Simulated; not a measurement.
# Geometric and quantum capacitance of an electron-doped 1T-HfS₂ monolayer facing one gate across vacuum

A gate a few ångströms from a semiconducting monolayer can charge it to densities that an ordinary oxide gate hardly reaches. The designer of such a transistor needs to know how many volts a given charge costs, and whether the cost is set by the gap or by the filling of the band. Here the monolayer is 1T-HfS₂, whose conduction edge lies at the M points of the zone, and its electron density is raised from n₁ to n₂.

## Two costs of adding an electron

The gate voltage V does two things. It sustains the electrostatic potential difference between gate and sheet, and it moves the Fermi level μ, measured from the band edge:

dV = e dn/C_g + dμ/e

With C_q = e² dn/dμ, this is a series connection:

1/C = 1/C_g + 1/C_q

**The band.** For a parabolic band in two dimensions the density of states is constant. With two spins and g_v valleys,

D = g_v m/(πħ²), m = √(m_x m_y), m_i = (ħ²/2m₀) q_i²/δ_i

where m_i is in units of m₀. Integrating D with the Fermi function gives n = D k_BT ln[1 + exp(μ/k_BT)], and hence

μ = k_BT ln[exp(n/(D k_BT)) − 1]

When n is much larger than D k_BT, μ tends to n/D and C_q to e²D, the degenerate limit.

**The gap.** With a single gate, the field en/ε₀ exists only on the gate side of the carriers. They are taken as a thin layer on the mid-plane, so the field crosses half the layer and then the vacuum. A sheet of polarisability α_a per cell of area A_a, placed in a uniform external field, reduces the potential drop as if a length ℓ of vacuum had been removed. Half the layer is assumed to remove half of it:

ℓ = α_a/(ε₀A_a)

d_v = g + t/2 − ℓ/2, C_g = ε₀/d_v

| quantity | symbol | value | unit | origin |
| --- | --- | --- | --- | --- |
| distance from the outermost atoms to the gate's charge plane | g | 5.000 | Å | computed [1] |
| distance between the sheet's outer atomic planes | t | 2.911 | Å | computed [1] |
| dipole of a cell per unit field along the normal, free 1T-HfS₂ monolayer, atoms held, small fields | α_a | 0.2952 | e Å²/V | computed [2] |
| area of its cell | A_a | 11.33 | Å² | computed [2] |
| electronic temperature of the charged runs, k_BT | k_BT | 0.02585 | eV | computed [1] |
| lower density of electrons | n_1 | 1.000×10¹³ | cm⁻² | computed [1] |
| higher density | n_2 | 3.000×10¹³ | cm⁻² | computed [1] |
| valleys at M | g_v | 3 | – | from the symmetry of the zone |
| step in k from the conduction edge at M, first direction | q_x | 0.06267 | 1/Å | computed [1] |
| change of the band energy over it | δ_x | 0.006700 | eV | computed [1] |
| step in k from the conduction edge at M, second direction | q_y | 0.03618 | 1/Å | computed [1] |
| change of the band energy over it | δ_y | 0.02180 | eV | computed [1] |
| distance of the next valley of that band from the edge, along the path | Δ_next | 0.85 | eV | computed [1] |

[1] Computed: unnamed code, plane-wave DFT, PBE-D3(BJ), built-in PAW.

[2] Computed: unnamed code, plane-wave DFT, PBE-D3(BJ), built-in PAW; response to a field along the normal, atoms held.

Constants: ħ^2/2m_0 = 3.81 eV Å²; e = 1.6022×10⁻¹⁹ C; ε_0 = 8.8542×10⁻¹² F/m.

## Quantum capacitance

The two steps in k give the density-of-states mass:

m = 3.81 × 0.06267 × 0.03618/√(0.006700 × 0.02180) = 0.715 m₀

The valley is very elongated, with one mass roughly ten times the other, but only their product enters. In the free layer, inversion symmetry keeps both spins degenerate. The next valley lies more than thirty k_BT higher and stays empty.

With 1 Å⁻² = 10¹⁶ cm⁻²,

D = 3 × 0.715/(2π × 3.81) × 10¹⁶ = 8.960×10¹⁴ eV⁻¹ cm⁻²

In the degenerate limit,

C_q = 1.6022×10⁻¹⁹ × 8.960×10¹⁴ × 10⁶ = 144 µF/cm²

This limit is not reached here, because D k_BT = 2.316×10¹³ cm⁻² lies between the two densities. The Fermi levels therefore need the full formula:

μ₁ = 0.02585 × ln[exp(0.4317) − 1] = 0.02585 × ln(1.540 − 1) = −0.0159 eV

μ₂ = 0.02585 × ln[exp(1.295) − 1] = 0.02585 × ln(3.652 − 1) = 0.0252 eV

The Fermi level rises by 0.0411 eV. The mean quantum capacitance over the interval is the added charge divided by this rise:

1.6022×10⁻¹⁹ × 2.000×10¹³/0.0411 × 10⁶ = 78 µF/cm²

This is little more than half the degenerate value.

## Geometric capacitance

In units suited to the polarisability,

ε₀ = 8.8542×10⁻¹²/(1.6022×10⁻¹⁹) × 10⁻¹⁰ = 0.005526 e/(V Å)

ℓ = 0.2952/(0.005526 × 11.33) = 4.715 Å

This exceeds the distance t between the sulphur planes. A dielectric slab ending at those planes could never remove more than its own thickness, so the polarisable electron cloud must reach beyond the nuclei. The equivalent gap is consequently shorter than g:

d_v = 5.000 + 2.911/2 − 4.715/2 = 4.098 Å

With 1 F/m² = 100 µF/cm²,

C_g = 8.8542×10⁻¹²/(4.098×10⁻¹⁰) × 100 = 2.161 µF/cm²

## Gate voltage

ΔV = 1.6022×10⁻¹⁹ × 2.000×10¹³/(2.161×10⁻⁶) + 0.0411 = 1.483 + 0.0411 = 1.524 V

C = 1.6022×10⁻¹⁹ × 2.000×10¹³/1.524 × 10⁶ = 2.103 µF/cm²

The gap sets the cost. Band filling adds less than 3 % to the voltage.

## How far to trust it

The mass hardly matters. An error of 20 % in D would shift ΔV by only about 3 mV.

The weak point is the screening by half a sheet. The one-sided field is the sum of two equal parts: a uniform field through the whole sheet, and a field pointing symmetrically towards or away from the mid-plane. For the uniform part, inversion symmetry makes the removal of ℓ/2 between mid-plane and gate exact in linear response. For the symmetric part it is an assumption. That part carries half the field, so about 1.2 Å of d_v rests on it.

Two effects act there in opposite directions. The carriers occupy hafnium d states with some weight on sulphur, and this spread lowers the voltage. Screening close to the carriers is less complete than for a uniform field, which raises it. If the assumed 1.2 Å is wrong by a fifth, which is a judgement, d_v changes by about 0.2 Å and ΔV by somewhat less than 0.1 V.

A smaller effect probably lowers the voltage by a few hundredths of a volt: exchange and correlation among the added electrons pull the band edge down.

The estimate holds for atoms kept in place, as in the polarisability used. It would fail for a gate close enough to touch the electron cloud of the layer, where the space between them is no longer vacuum.

## Committed values

- Change of gate voltage: **1.52 ± 0.15 V**
- Mean capacitance: **2.10 ± 0.2 µF/cm²**
- Geometric capacitance alone: **2.16 ± 0.2 µF/cm²**

The bars of about 10 % cover the half-sheet screening together with exchange and correlation. The errors of the two capacitances are almost entirely shared, so their small difference, which comes from band filling, is much more certain than either value.

## Against the charged sheet with its gate

| quantity | estimate | reference | unit | estimate less reference |
| --- | --- | --- | --- | --- |
| change of gate voltage; reference: self-consistent runs of the charged sheet with explicit gate | 1.524 | 1.503 (a) | V | +0.021 (+1.4 %) |
| mean capacitance | 2.103 | 2.132 (a) | µF/cm² | −0.029 (−1.4 %) |
| geometric capacitance alone, for contrast | 2.161 | 2.132 (a) | µF/cm² | +0.029 (+1.4 %) |

(a) Full calculation, as in [1].

The bar held, but it was far too wide: ±0.15 V around a miss of 0.021 V. The second row restates the first, since the added charge is the same in both. The third row is a contrast and no test of C_g, because its reference is the total capacitance, band filling included.

That row shows how little the agreement says about the band. With the filling left out, the voltage is 1.483 V, which is too low by about as much as the full estimate is too high. The gate voltage supports the electrostatics of the gap to within a few hundredths of a volt and barely tests the quantum capacitance. Nor does it test the gate distance g, the electronic temperature or the two densities. The table of data calls them computed, but they are settings of the calculation, shared by estimate and reference.

The miss cannot be assigned to one term. In the full calculation the Fermi level, measured against a deep level of the layer, rises by only about 0.02 eV between the two densities, roughly half of the 0.0411 eV worked for a rigid band. This shortfall is about as large as the miss. A larger density of states could not produce it, because in a rigid band the rise can never fall below k_BT ln(n₂/n₁), about 0.03 eV. The band therefore does not keep both its shape and its distance from the deep level as the layer fills.

The deep level, however, is no fixed zero. It feels the potential close to its atoms, while the added electrons feel it over the whole region they occupy, and charging can change the two by different amounts. Against the vacuum on the side away from the gate, the Fermi level rises somewhat more than against the deep level, though still less than in the rigid band. How much of the voltage counts as band filling thus depends on the reference, and part of the miss may belong to the screening by half the layer. Nothing here singles out exchange and correlation. That they lower the voltage by a few hundredths of a volt was an expectation without a test, and it cannot serve as the explanation. The band gaps of the charged layer, which bear on this question, were left out of the comparison. The calculations of the polarisability and of the charged layer also gave a warning that the exchange-correlation potential is rough where the density is thin; its effect on differences as small as this miss is not tested here.

One earlier claim was too strong. The difference between the two capacitances was called much more certain than either value. Yet the same text allowed exchange and correlation a few hundredths of a volt, as much as the band filling that makes this difference. In relative terms it is the least certain part of the estimate. The 78 µF/cm² likewise belongs to electrons in a rigid band. With the Fermi level taken against the deep level, the full calculation gives roughly twice as much, but that figure includes any electrostatic shift between the band and the deep level.

## What the model leaves out

The simple series formula serves here because the gap dominates. With a much thinner gap, the band term and the screening by half the layer would both weigh more, and it would matter which of them carries the miss.

Estimate and reference both hold the atoms in place, so their agreement does not cover a sheet that is free to relax. The next calculation should relax the atoms at each density. They move so as to lower the energy of the charged sheet, and in linear response this gain grows as the square of the added charge. The change of gate voltage would therefore fall and the capacitance would rise.

Measured cost of this study's runs, whether or not they are used above (PBE-D3(BJ), HfS2, 3 atoms, cutoff 420 eV), on shared hosts:

| run | charge | k-mesh | hardware | runs | wall time |
| --- | --- | --- | --- | --- | --- |
| SCF, bands and DOS | 0 | 48×48×1 | 4 threads of AMD EPYC (Zen 3) | 1 | 2.4 min |
| SCF | -0.011335 | 48×48×1 | 4 threads of AMD EPYC (Zen 3) | 1 | 2.7 min |
| SCF | -0.034004 | 48×48×1 | 4 threads of AMD EPYC (Zen 3) | 1 | 2.7 min |
| SCF | -0.068009 | 48×48×1 | 4 threads of AMD EPYC (Zen 3) | 1 | 2.7 min |
| SCF | -0.113348 | 48×48×1 | 4 threads of AMD EPYC (Zen 3) | 1 | 2.4 min |
| SCF | +0.011335 | 48×48×1 | 4 threads of AMD EPYC (Zen 3) | 1 | 2.9 min |
| SCF | +0.034004 | 48×48×1 | 4 threads of AMD EPYC (Zen 3) | 1 | 2.6 min |
| SCF, bands and DOS | +0.068009 | 48×48×1 | 4 threads of AMD EPYC (Zen 3) | 1 | 3 min |
| SCF, bands and DOS | +0.113348 | 48×48×1 | 4 threads of AMD EPYC (Zen 3) | 1 | 3 min |
| SCF, bands and DOS | 0 | 18×18×1 | 2 threads of Intel Xeon Platinum 8488C (Sapphire Rapids) | 1 | 12 s |
| SCF and bands | 0 | 18×18×1 | 2 threads of Intel Xeon Platinum 8488C (Sapphire Rapids) | 2 | 12 to 13 s each |
